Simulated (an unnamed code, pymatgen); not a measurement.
## What cell gives these lines?

The list is the powder pattern of one crystalline phase, taken with neutrons of λ = 2.52 Å. Its formula is FeTe4Pb3.

Simulated with pymatgen: kinematic powder neutron diffraction, constant wavelength, bound coherent scattering lengths of natural elements, Lorentz factor 1/(sin² θ cos θ), nuclear scattering alone; isotropic B of 0.94 Å² (Pb), 1.25 Å² (Te) and 1.45 Å² (Fe). In this Laue class inequivalent planes fall at the same angle; a line is named by one strong member, which may differ between radiations. Listed are lines of intensity 2 or more between 0° and 80°.

```
2θ (°)    d (Å)      I
 7.809  18.5049   14.8
15.654   9.2525    2.1
23.574   6.1683    2.7
31.609   4.6262   26.9
39.809   3.7010    4.4
40.759   3.6183  100.0
43.659   3.3885    2.7
44.927   3.2976   11.1
48.226   3.0842    2.2
53.142   2.8169   19.8
56.931   2.6436    4.7
59.323   2.5461   41.1
61.562   2.4621   27.9
66.011   2.3131    2.5
66.295   2.3043    9.7
68.787   2.2306   16.7
71.225   2.1638   68.8
74.020   2.0932    5.3
76.208   2.0418    2.1
76.766   2.0293    5.8
```

Q: What are the crystal system, the lattice parameters and the possible space groups?

A cell with hexagonal axes accounts for every line: 1/d² = 4(h² + hk + k²)/(3a²) + l²/c². Least squares over the listed lines gives 4/(3a²) = 0.071192 and 1/c² = 0.000324 Å⁻².

```
2θ (°)  1/d² obs     hkl  1/d² calc
 7.809   0.00292     003    0.00292
15.654   0.01168     006    0.01168
23.574   0.02628     009    0.02628
31.609   0.04672  0 0 12    0.04672
39.809   0.07301  0 0 15    0.07301
40.759   0.07638     104    0.07638
43.659   0.08709     107    0.08709
44.927   0.09196     018    0.09196
48.226   0.10513  0 0 18    0.10513
53.142   0.12603  1 0 13    0.12603
56.931   0.14309  0 0 21    0.14309
59.323   0.15426  1 0 16    0.15426
61.562   0.16496  0 1 17    0.16497
66.011   0.18690  0 0 24    0.18690
66.295   0.18833  1 0 19    0.18833
68.787   0.20098  0 1 20    0.20098
71.225   0.21358     110    0.21358
74.020   0.22824  1 0 22    0.22824
76.208   0.23986     119    0.23986
76.766   0.24284  0 1 23    0.24284
```

Cell: a = 4.3277 Å, c = 55.5148 Å; volume 900.4 Å³.

All indices obey -h+k+l=3n, so the lattice is rhombohedrally centred (R). The space group sets no further condition on zones or rows. Absences alone leave R3, R-3, R32, R3m and R-3m; intensities must choose among them.

In the model, 3 formula units of FeTe4Pb3 fill the cell, 37.5 Å³ a site, density 6.57 g/cm³.

The structure behind the pattern is FeTe4Pb3 in R3m (no. 160):

| site | atom | x | y | z |
| --- | --- | --- | --- | --- |
| 3a | Pb | 1/3 | 2/3 | 0.1544 |
| 3a | Pb | 0 | 0 | 0.2476 |
| 3a | Pb | 0 | 0 | 0.0069 |
| 3a | Te | 2/3 | 1/3 | 0.0374 |
| 3a | Te | 1/3 | 2/3 | 0.0924 |
| 3a | Te | 0 | 0 | 0.1848 |
| 3a | Te | 2/3 | 1/3 | 0.2779 |
| 3a | Fe | 2/3 | 1/3 | 0.0833 |

The structure is made up (other elements in a known structure type) and was relaxed with DFT (PBEsol) in that symmetry; it need not be stable.

Measured cost of the runs behind these results (FeTe4Pb3), all on 4 threads of Arm Neoverse V1, shared host:

| program | run | level | atoms | k-mesh | cutoff | wall time |
| --- | --- | --- | --- | --- | --- | --- |
| pymatgen | neutron powder pattern | – | – | – | – | 1.6 s |
| unnamed code | cell relaxation | PBEsol, spin-polarised | 8 | 7×7×7 | 420 eV | 18 min |

[Logs are printed without paths, hosts, clocks, repeated set-up lines and the standing remarks that a program may print on its own settings, such as how far it seeks lower states.]

[A formula made up here can match a known compound.]
